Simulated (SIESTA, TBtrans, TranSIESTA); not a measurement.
# Transport through Al chain with one bond drawn out by 0.3 Å, first of a series, part 2 of 2

How does the conductance change along a series of junctions, the first being Al chain with one bond drawn out by 0.3 Å? The current runs along the third cell vector; the first and last atoms are layers of the leads.

SIESTA 5.4.2, TranSIESTA 5.4.2 and TBtrans 5.4.2; PBE, numerical atomic orbitals (DZP), PseudoDojo norm-conserving files converted to PSML; Green functions with half-infinite leads (the session's first sound run).

So far, conductance (G₀): step 4 (T(E) at 0 V, case stretch 0.3 Å) 1.89; step 8 (another cell, case stretch 0.7 Å) 1.41.

**9. The open system under bias, case stretch 0.7 Å, bias 0.5 V**

This step: PBE, numerical atomic orbitals (DZP), PseudoDojo norm-conserving files converted to PSML; open system by non-equilibrium Green functions (TranSIESTA 5.4.2).

At this level the bias starts from its own zero-bias density: 0.5 V.

DEV.fdf reads:

```
SystemLabel DEV
NumberOfAtoms 12
NumberOfSpecies 1
%block ChemicalSpeciesLabel
  1 13 Al
%endblock ChemicalSpeciesLabel
LatticeConstant 1.0 Ang
%block LatticeVectors
  9.000000 0.000000 0.000000
  0.000000 9.000000 0.000000
  0.000000 0.000000 29.500000
%endblock LatticeVectors
AtomicCoordinatesFormat Ang
%block AtomicCoordinatesAndAtomicSpecies
  4.500000 4.500000 1.200000 1
  4.500000 4.500000 3.600000 1
  4.500000 4.500000 6.000000 1
  4.500000 4.500000 8.400000 1
  4.500000 4.500000 10.800000 1
  4.500000 4.500000 13.200000 1
  4.500000 4.500000 16.300000 1
  4.500000 4.500000 18.700000 1
  4.500000 4.500000 21.100000 1
  4.500000 4.500000 23.500000 1
  4.500000 4.500000 25.900000 1
  4.500000 4.500000 28.300000 1
%endblock AtomicCoordinatesAndAtomicSpecies
XC.Functional GGA
XC.Authors PBE
PAO.BasisSize DZP
PAO.EnergyShift 0.01 Ry
PAO.SplitNorm 0.15
Mesh.Cutoff 250 Ry
ElectronicTemperature 300 K
Spin non-polarized
MaxSCFIterations 120
SCF.MustConverge true
SCF.DM.Tolerance 0.002
SCF.H.Tolerance 0.03 eV
TS.SCF.DM.Tolerance 0.0001
TS.SCF.H.Tolerance 3.675e-04 Ry
SCF.Mixer.Method Pulay
SCF.Mixer.Weight 0.1
SCF.Mixer.History 4
WriteMullikenPop 1
%block kgrid.MonkhorstPack
  1 0 0 0.0
  0 1 0 0.0
  0 0 6 0.0
%endblock kgrid.MonkhorstPack
%block TS.Elecs
  Left
  Right
%endblock TS.Elecs
%block TS.Elec.Left
  HS ELEC.TSHS
  DM-init bulk
  chemical-potential Left
  semi-inf-direction -A3
  electrode-position 1
  bulk true
  Eta 0.0001 eV
  Out-of-core true
  tbt.Out-of-core false
%endblock TS.Elec.Left
%block TS.Elec.Right
  HS ELEC.TSHS
  DM-init bulk
  chemical-potential Right
  semi-inf-direction +A3
  electrode-position end -1
  bulk true
  Eta 0.0001 eV
  Out-of-core true
  tbt.Out-of-core false
%endblock TS.Elec.Right
%block TS.ChemPots
  Left
  Right
%endblock TS.ChemPots
%block TS.ChemPot.Left
  mu V/2
  contour.eq
    begin
      C-Left
      T-Left
    end
%endblock TS.ChemPot.Left
%block TS.Contour.C-Left
  part circle
  from -30.0 eV + V/2 to -10 kT + V/2
  points 25
  method g-legendre
%endblock TS.Contour.C-Left
%block TS.Contour.T-Left
  part tail
  from prev to inf
  points 10
  method g-fermi
%endblock TS.Contour.T-Left
%block TS.ChemPot.Right
  mu -V/2
  contour.eq
    begin
      C-Right
      T-Right
    end
%endblock TS.ChemPot.Right
%block TS.Contour.C-Right
  part circle
  from -30.0 eV - V/2 to -10 kT - V/2
  points 25
  method g-legendre
%endblock TS.Contour.C-Right
%block TS.Contour.T-Right
  part tail
  from prev to inf
  points 10
  method g-fermi
%endblock TS.Contour.T-Right
TS.Elecs.Neglect.Principal true
TS.Contours.Eq.Pole 2.5 eV
%block TS.Contours.nEq
  neq
%endblock TS.Contours.nEq
%block TS.Contour.nEq.neq
  part line
  from -|V|/2 - 5 kT to |V|/2 + 5 kT
  delta 0.02 eV
  method mid-rule
%endblock TS.Contour.nEq.neq
SaveElectrostaticPotential true
DM.UseSaveDM true
SolutionMethod transiesta
TS.Voltage 0.5 eV
TS.SCF.dQ.Converge false
TS.Contours.nEq.Eta 0.005 eV
```

Launch:

```console
$ OMP_NUM_THREADS=1 mpirun -n 4 siesta DEV.fdf > s1.scf0.5.out
```

It took 15 s on 4 MPI ranks of Arm Neoverse V2, shared host; peak memory 1 GiB.

The open region is not held to a fixed charge; it ends 0.046 electron under neutrality, which can shift levels. The potential overshoots the leads' levels inside the junction.

**10. Transmission and current under bias, case stretch 0.7 Å, bias 0.5 V**

This step: PBE, numerical atomic orbitals (DZP), PseudoDojo norm-conserving files converted to PSML; open system by non-equilibrium Green functions (TBtrans 5.4.2).

TBT.fdf reads:

```
TS.Voltage 0.5 eV
%block TBT.k
  1 0 0 0.0
  0 1 0 0.0
  0 0 1 0.0
%endblock TBT.k
%block TBT.Contour.line
  from -2.0125 eV to 2.0125 eV
  delta 0.025 eV
  method mid-rule
%endblock TBT.Contour.line
TBT.T.Bulk true
TBT.DOS.Gf true
TBT.T.Eig 3
TBT.Elecs.Eta 0.0001 eV
TBT.DOS.A true
TBT.Current.Orb true
%include DEV.fdf
```

Launch:

```console
$ OMP_NUM_THREADS=1 mpirun -n 4 tbtrans TBT.fdf > s1.tbt0.5.out
```

The job ended after 1.2 s (4 MPI ranks; peak memory 0.19 GiB).

The current is 22.7 μA for both spins, so I/V is 0.587 G0. TBtrans prints one spin, half of that. It rests on the potential of the step before, which overshoots the leads' levels, so it shares that doubt.

**11. T(E) at 0 V, case stretch 1.2 Å**

Changed here: stretch 1.2 Å. The self-consistent run for this step, of the same form as before, is left out; it ended after 29 cycles with 0.0037 electron out of balance.

Edit TBT.fdf of step 10 so:

```diff
@@ -1,2 +1,2 @@
-TS.Voltage 0.5 eV
+TS.Voltage 0 eV
 %block TBT.k
```

Launch:

```console
$ OMP_NUM_THREADS=1 mpirun -n 4 tbtrans TBT.fdf > s2.tbt0.out
```

The job ended after 1.2 s (4 MPI ranks; peak memory 0.2 GiB).

The conductance is 0.527 G0, 0.28 times that of the case stretch 0.3 Å. The largest eigenchannels at the Fermi level pass 0.27 and 0.27.

**12. The open system under bias, case stretch 1.2 Å, bias 0.5 V**

This step: PBE, numerical atomic orbitals (DZP), PseudoDojo norm-conserving files converted to PSML; open system by non-equilibrium Green functions (TranSIESTA 5.4.2).

Edit DEV.fdf of step 9 so:

```diff
@@ -10,3 +10,3 @@
   0.000000 9.000000 0.000000
-  0.000000 0.000000 29.500000
+  0.000000 0.000000 30.000000
 %endblock LatticeVectors
@@ -20,8 +20,8 @@
   4.500000 4.500000 13.200000 1
-  4.500000 4.500000 16.300000 1
-  4.500000 4.500000 18.700000 1
-  4.500000 4.500000 21.100000 1
-  4.500000 4.500000 23.500000 1
-  4.500000 4.500000 25.900000 1
-  4.500000 4.500000 28.300000 1
+  4.500000 4.500000 16.800000 1
+  4.500000 4.500000 19.200000 1
+  4.500000 4.500000 21.600000 1
+  4.500000 4.500000 24.000000 1
+  4.500000 4.500000 26.400000 1
+  4.500000 4.500000 28.800000 1
 %endblock AtomicCoordinatesAndAtomicSpecies
```

Launch:

```console
$ OMP_NUM_THREADS=1 mpirun -n 4 siesta DEV.fdf > s2.scf0.5.out
```

Wall time 13 s (4 MPI ranks); peak memory 1 GiB.

The open region is not held to a fixed charge; it ends 0.0090 electron under neutrality, which is small.

**13. Transmission and current under bias, case stretch 1.2 Å, bias 0.5 V**

This step: PBE, numerical atomic orbitals (DZP), PseudoDojo norm-conserving files converted to PSML; open system by non-equilibrium Green functions (TBtrans 5.4.2).

Edit TBT.fdf of step 11 so:

```diff
@@ -1,2 +1,2 @@
-TS.Voltage 0 eV
+TS.Voltage 0.5 eV
 %block TBT.k
```

Launch:

```console
$ OMP_NUM_THREADS=1 mpirun -n 4 tbtrans TBT.fdf > s2.tbt0.5.out
```

It took 1.2 s on 4 MPI ranks; peak memory 0.2 GiB.

The current is 13.3 μA for both spins, so I/V is 0.344 G0. TBtrans prints one spin, half of that.

**14. Transmission at zero bias, case stretch 1.8 Å**

Changed here: stretch 1.8 Å. The self-consistent run for this step, of the same form as before, is left out; it ended after 30 cycles with 0.01 electron out of balance.

Edit TBT.fdf of step 13 so:

```diff
@@ -1,2 +1,2 @@
-TS.Voltage 0.5 eV
+TS.Voltage 0 eV
 %block TBT.k
```

Launch:

```console
$ OMP_NUM_THREADS=1 mpirun -n 4 tbtrans TBT.fdf > s3.tbt0.out
```

Wall time 1.2 s (4 MPI ranks); peak memory 0.2 GiB.

The conductance is 0.0357 G0, 0.019 times that of the case stretch 0.3 Å. The largest eigenchannels at the Fermi level pass 0.018 and 0.018. The thermopower is negative, since T(E) rises through the Fermi level.

**15. The open system under bias, case stretch 1.8 Å, bias 0.5 V**

This step: PBE, numerical atomic orbitals (DZP), PseudoDojo norm-conserving files converted to PSML; open system by non-equilibrium Green functions (TranSIESTA 5.4.2).

Edit DEV.fdf of step 12 so:

```diff
@@ -10,3 +10,3 @@
   0.000000 9.000000 0.000000
-  0.000000 0.000000 30.000000
+  0.000000 0.000000 30.600000
 %endblock LatticeVectors
@@ -20,8 +20,8 @@
   4.500000 4.500000 13.200000 1
-  4.500000 4.500000 16.800000 1
-  4.500000 4.500000 19.200000 1
-  4.500000 4.500000 21.600000 1
-  4.500000 4.500000 24.000000 1
-  4.500000 4.500000 26.400000 1
-  4.500000 4.500000 28.800000 1
+  4.500000 4.500000 17.400000 1
+  4.500000 4.500000 19.800000 1
+  4.500000 4.500000 22.200000 1
+  4.500000 4.500000 24.600000 1
+  4.500000 4.500000 27.000000 1
+  4.500000 4.500000 29.400000 1
 %endblock AtomicCoordinatesAndAtomicSpecies
@@ -48,3 +48,3 @@
   0 1 0 0.0
-  0 0 6 0.0
+  0 0 5 0.0
 %endblock kgrid.MonkhorstPack
```

Launch:

```console
$ OMP_NUM_THREADS=1 mpirun -n 4 siesta DEV.fdf > s3.scf0.5.out
```

Elapsed: 17 s, on 4 MPI ranks; peak memory 1.1 GiB.

The open region is not held to a fixed charge; it ends 0.0065 electron under neutrality, which is small.

**16. Transmission and current under bias, case stretch 1.8 Å, bias 0.5 V**

This step: PBE, numerical atomic orbitals (DZP), PseudoDojo norm-conserving files converted to PSML; open system by non-equilibrium Green functions (TBtrans 5.4.2).

Edit TBT.fdf of step 14 so:

```diff
@@ -1,2 +1,2 @@
-TS.Voltage 0 eV
+TS.Voltage 0.5 eV
 %block TBT.k
```

Launch:

```console
$ OMP_NUM_THREADS=1 mpirun -n 4 tbtrans TBT.fdf > s3.tbt0.5.out
```

The job ended after 1.2 s (4 MPI ranks; peak memory 0.21 GiB).

The current is 1.36 μA for both spins, so I/V is 0.0350 G0. TBtrans prints one spin, half of that.

**17. Transmission at zero bias, case stretch 2.5 Å**

Changed here: stretch 2.5 Å. The self-consistent run for this step, of the same form as before, is left out; it ended after 28 cycles with 0.0091 electron out of balance.

Edit TBT.fdf of step 16 so:

```diff
@@ -1,2 +1,2 @@
-TS.Voltage 0.5 eV
+TS.Voltage 0 eV
 %block TBT.k
```

Launch:

```console
$ OMP_NUM_THREADS=1 mpirun -n 4 tbtrans TBT.fdf > s4.tbt0.out
```

Run time: 1.2 s. Hardware: 4 MPI ranks; peak memory 0.21 GiB.

The conductance is 0.00299 G0, 0.0016 times that of the case stretch 0.3 Å. The largest eigenchannels at the Fermi level pass 0.0015 and 0.0015. The thermopower is negative, since T(E) rises through the Fermi level. The density of states has a one-point peak at -0.53 eV that leaves no mark in T(E): a state that the leads don't reach. Once a bias window covers it, its filling is not fixed by the method.

**18. The open system under bias, case stretch 2.5 Å, bias 0.5 V**

This step: PBE, numerical atomic orbitals (DZP), PseudoDojo norm-conserving files converted to PSML; open system by non-equilibrium Green functions (TranSIESTA 5.4.2).

Edit DEV.fdf of step 15 so:

```diff
@@ -10,3 +10,3 @@
   0.000000 9.000000 0.000000
-  0.000000 0.000000 30.600000
+  0.000000 0.000000 31.300000
 %endblock LatticeVectors
@@ -20,8 +20,8 @@
   4.500000 4.500000 13.200000 1
-  4.500000 4.500000 17.400000 1
-  4.500000 4.500000 19.800000 1
-  4.500000 4.500000 22.200000 1
-  4.500000 4.500000 24.600000 1
-  4.500000 4.500000 27.000000 1
-  4.500000 4.500000 29.400000 1
+  4.500000 4.500000 18.100000 1
+  4.500000 4.500000 20.500000 1
+  4.500000 4.500000 22.900000 1
+  4.500000 4.500000 25.300000 1
+  4.500000 4.500000 27.700000 1
+  4.500000 4.500000 30.100000 1
 %endblock AtomicCoordinatesAndAtomicSpecies
```

Launch:

```console
$ OMP_NUM_THREADS=1 mpirun -n 4 siesta DEV.fdf > s4.scf0.5.out
```

Run time: 20 s. Hardware: 4 MPI ranks; peak memory 1.1 GiB.

The open region is not held to a fixed charge; it ends 0.0075 electron under neutrality, which is small.

**19. Transmission and current under bias, case stretch 2.5 Å, bias 0.5 V**

This step: PBE, numerical atomic orbitals (DZP), PseudoDojo norm-conserving files converted to PSML; open system by non-equilibrium Green functions (TBtrans 5.4.2).

Edit TBT.fdf of step 17 so:

```diff
@@ -1,2 +1,2 @@
-TS.Voltage 0 eV
+TS.Voltage 0.5 eV
 %block TBT.k
```

Launch:

```console
$ OMP_NUM_THREADS=1 mpirun -n 4 tbtrans TBT.fdf > s4.tbt0.5.out
```

Wall time 1.2 s (4 MPI ranks); peak memory 0.21 GiB.

The current is 90.5 nA for both spins, so I/V is 0.00234 G0. TBtrans prints one spin, half of that.

**20. T(E) at 0 V, box 9 × 9 × 32 Å, case stretch 3.2 Å**

Changed here: stretch 3.2 Å. The self-consistent run for this step, of the same form as before, is left out; it ended after 28 cycles with 0.0098 electron out of balance.

Edit TBT.fdf of step 19 so:

```diff
@@ -1,2 +1,2 @@
-TS.Voltage 0.5 eV
+TS.Voltage 0 eV
 %block TBT.k
```

Launch:

```console
$ OMP_NUM_THREADS=1 mpirun -n 4 tbtrans TBT.fdf > s5.tbt0.out
```

Run time: 1.1 s. Hardware: 4 MPI ranks; peak memory 0.22 GiB.

The conductance is 2.5e-4 G0, 1.3e-4 times that of the case stretch 0.3 Å. The largest eigenchannels at the Fermi level pass 1.3e-4 and 1.3e-4. The thermopower is negative, since T(E) rises through the Fermi level.

**21. Side by side**

The runs compared:

```
         case  conductance (G₀)  thermopower (μV/K)
stretch 0.3 Å             1.886              0.2097
stretch 0.7 Å             1.408              0.8403
stretch 1.2 Å            0.5265              -3.592
stretch 1.8 Å           0.03569              -18.42
stretch 2.5 Å          0.002992              -22.16
stretch 3.2 Å           2.55e-4              -25.34
```

The runs together. Table of transmission by energy, zero at the Fermi level:

```
energy (eV)  stretch 0.3 Å  stretch 0.7 Å  stretch 1.2 Å  stretch 1.8 Å  stretch 2.5 Å  stretch 3.2 Å
     -2.000          0.990          0.879          0.414         0.0488        0.00662         9.6e-4
     -1.800          0.996          0.912          0.444         0.0494        0.00679        0.00101
     -1.600          1.000          0.946          0.460         0.0447        0.00615         9.3e-4
     -1.400          0.995          0.981          0.407         0.0273        0.00369         5.7e-4
     -1.300          0.941          0.999          0.201        0.00806        0.00106         1.7e-4
     -1.200              0              0              0              0              0              0
     -1.000              0              0              0              0              0              0
     -0.800              0              0              0              0              0              0
     -0.600              0              0              0              0              0              0
     -0.400              0              0              0              0              0              0
     -0.200           1.88           1.36          0.387         0.0162        0.00226         9.6e-5
      0.000           1.89           1.41          0.530         0.0358        0.00299         2.5e-4
      0.200           1.87           1.35          0.534         0.0514        0.00480         4.4e-4
      0.400           1.85           1.29          0.509         0.0628        0.00651         6.5e-4
      0.600           1.84           1.25          0.489         0.0716        0.00818         8.7e-4
      0.775           2.51           1.22          0.482         0.0787        0.00967        0.00109
      0.800           1.83           1.22          0.481         0.0797        0.00989        0.00112
      1.000           2.26           1.36          0.547          0.113         0.0185        0.00297
      1.200           2.52           1.55          0.656          0.162         0.0324        0.00620
      1.400           2.61           1.69          0.752          0.206         0.0457        0.00948
      1.600           2.67           1.79          0.842          0.248         0.0592         0.0130
      1.800           2.71           1.88          0.930          0.290         0.0733         0.0169
      2.000           2.74           1.96           1.02          0.334         0.0887         0.0213
```

**22. The open system under bias, box 9 × 9 × 32 Å, case stretch 3.2 Å, bias 0.5 V**

This step: PBE, numerical atomic orbitals (DZP), PseudoDojo norm-conserving files converted to PSML; open system by non-equilibrium Green functions (TranSIESTA 5.4.2).

Edit DEV.fdf of step 18 so:

```diff
@@ -10,3 +10,3 @@
   0.000000 9.000000 0.000000
-  0.000000 0.000000 31.300000
+  0.000000 0.000000 32.000000
 %endblock LatticeVectors
@@ -20,8 +20,8 @@
   4.500000 4.500000 13.200000 1
-  4.500000 4.500000 18.100000 1
-  4.500000 4.500000 20.500000 1
-  4.500000 4.500000 22.900000 1
-  4.500000 4.500000 25.300000 1
-  4.500000 4.500000 27.700000 1
-  4.500000 4.500000 30.100000 1
+  4.500000 4.500000 18.800000 1
+  4.500000 4.500000 21.200000 1
+  4.500000 4.500000 23.600000 1
+  4.500000 4.500000 26.000000 1
+  4.500000 4.500000 28.400000 1
+  4.500000 4.500000 30.800000 1
 %endblock AtomicCoordinatesAndAtomicSpecies
```

Launch:

```console
$ OMP_NUM_THREADS=1 mpirun -n 4 siesta DEV.fdf > s5.scf0.5.out
```

Elapsed: 22 s, on 4 MPI ranks; peak memory 1.1 GiB.

The open region is not held to a fixed charge; it ends 0.0090 electron under neutrality, which is small.

**23. Transmission and current under bias, box 9 × 9 × 32 Å, case stretch 3.2 Å, bias 0.5 V**

This step: PBE, numerical atomic orbitals (DZP), PseudoDojo norm-conserving files converted to PSML; open system by non-equilibrium Green functions (TBtrans 5.4.2).

Edit TBT.fdf of step 20 so:

```diff
@@ -1,2 +1,2 @@
-TS.Voltage 0 eV
+TS.Voltage 0.5 eV
 %block TBT.k
```

Launch:

```console
$ OMP_NUM_THREADS=1 mpirun -n 4 tbtrans TBT.fdf > s5.tbt0.5.out
```

Elapsed: 1.2 s, on 4 MPI ranks; peak memory 0.22 GiB.

The current is 7.34 nA for both spins, so I/V is 1.9e-4 G0. TBtrans prints one spin, half of that.

**24. The series**

This step: conductance over a series of junctions (SIESTA post-processed).

The members are gathered to read the trend.

Table of conductance by stretch:

```
stretch (Å)  conductance (G0 = 2e²/h, a cell)
       0.30                              1.89
       0.70                              1.41
       1.20                             0.527
       1.80                            0.0357
       2.50                           0.00299
       3.20                            2.5e-4
```

The thermopower by stretch:

```
stretch (Å)  thermopower (μV/K)
       0.30               0.210
       0.70               0.840
       1.20               -3.59
       1.80               -18.4
       2.50               -22.2
       3.20               -25.3
```

**25. Outcome**

| Item | Value |
| --- | --- |
| conductance, stretch 0.3 Å | 1.89 G₀ |
| conductance, stretch 3.2 Å | 2.5e-4 G₀ |

What this shows: The conductance goes from 1.89 to 2.5e-4 G0 as the stretch goes from 0.3 to 3.2 Å, falling at every step. In the case stretch 0.3 Å the junction passes 94 % of what the lead's channels allow, close to ballistic. The geometry stands as built, unrelaxed; at zero bias the first case bears forces up to 1.6 eV/Å on atoms away from the electrode layers. The leads are evenly spaced chains of single atoms, an idealisation: real ones can dimerise or buckle, and some carry moments. Of the session's 36 records, 14 are not shown: repeated electrode runs and relaxations, cycles of the same form as earlier ones, some side tests of settings, or summaries that rest on unsound runs.

[Logs are printed without paths, hosts, clocks, repeated set-up lines and the standing remarks that a program may print on its own settings, such as how far it seeks lower states.]

[Hosts, paths, dates, database ids (printed as entryN), source tags and the programs' standing remarks are cut or masked in the printed files.]
